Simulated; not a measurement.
# Static equation of state of random alloy of the zinc-blende GaP-InP line, x = 0.25 (64 atoms)

The cell holds 64 atoms: 24 Ga, 32 P and 8 In. Cell: a = 11.249 Å, b = 11.257 Å, c = 11.249 Å, α = 90.0°, β = 90.0°, γ = 90.0°. It derives from GaP (zinc-blende GaP-InP) and InP, repeated 2×2×2. The starting structure: Zinc-blende GaP-InP: 64 atoms, 8 of 32 Ga sites given to In at random, cell and internal coordinates interpolated linearly between the end members (Vegard's rule); not relaxed, displaced by a Gaussian of 0.02 Å. Lattice constants are starting values near those of PBE.

Calculated with an electronic-structure code: Kohn-Sham DFT, PBE, PAW (set soft_2), plane waves; cutoff 420 eV, Γ point, fixed occupations. Cell and atoms were relaxed first, to V0 = 22.256 Å³ an atom at a residual P0 = 0.006 GPa. The cell was then scaled evenly, and the atoms were relaxed at each volume.

| volume (Å³/atom) | pressure (GPa) |
| --- | --- |
| 20.030 | ? |
| 20.921 | 5.181 |
| 21.588 | 2.376 |
| 22.924 | -2.018 |
| 23.591 | -3.714 |

Task: Fit the third-order Birch–Murnaghan equation to the rows given and extrapolate to the withheld row.

**Working.**

Take the Eulerian strain f = ½[(V0/V)^(2/3) − 1] and the normalised pressure F = (P − P0) / [3f(1 + 2f)^(5/2)]. The third-order Birch–Murnaghan equation is then the line F = B0 + (3/2)B0(B′ − 4) f, so u = f and v = F.

| u = f | v = F (GPa) |
| --- | --- |
| 0.0210565 | 73.8976 |
| 0.0102567 | 73.1893 |
| -0.00975640 | 72.6666 |
| -0.0190506 | 71.7296 |

With n = 4: mean u = 6.2654e-4, mean v = 72.8708, Σ(u − ū)² = 0.0010051, Σ(u − ū)(v − v̄) = 0.048620. Slope b = 0.048620 / 0.0010051 = 48.373; intercept a = v̄ − b ū = 72.840.

So B0 = a = 72.8 GPa and B′ = 4 + 2b/(3a) = 4.44. At the withheld volume f = 0.03638, F = a + b f = 74.60 GPa, and P = P0 + 3f(1 + 2f)^(5/2) F.

Prediction at 20.030: 9.712 GPa. The run gave 9.718 GPa, so the fit is low by 0.0058 GPa (0.060 % of the value).

B′ = 4.4 lies in the range of 3 to 6 that is common for dense crystals. Among the rows given, the largest miss of the fit is at 23.591, by 0.0098 GPa (0.073 % of the range of the table).

Limits: Static cells at zero temperature; the cell shape is held. The program notes that the SCF threshold of these relaxations is loose for the stress. Only the Γ point is sampled, in a cell whose shortest periodic width is 11 Å.

Wall times in the study that this comes from, which may hold more runs than are used here (PBE, InGa3P4, 64 atoms, k-mesh 1×1×1, cutoff 420 eV), all on 4 threads of Arm Neoverse V2, shared host:

| run | runs | wall time |
| --- | --- | --- |
| SCF and DOS | 1 | 20 s |
| relaxation of atoms | 5 | 26 to 29 s each |

[Hosts, paths, dates, database ids (printed as entryN), source tags and the programs' standing remarks are cut or masked in the printed files.]
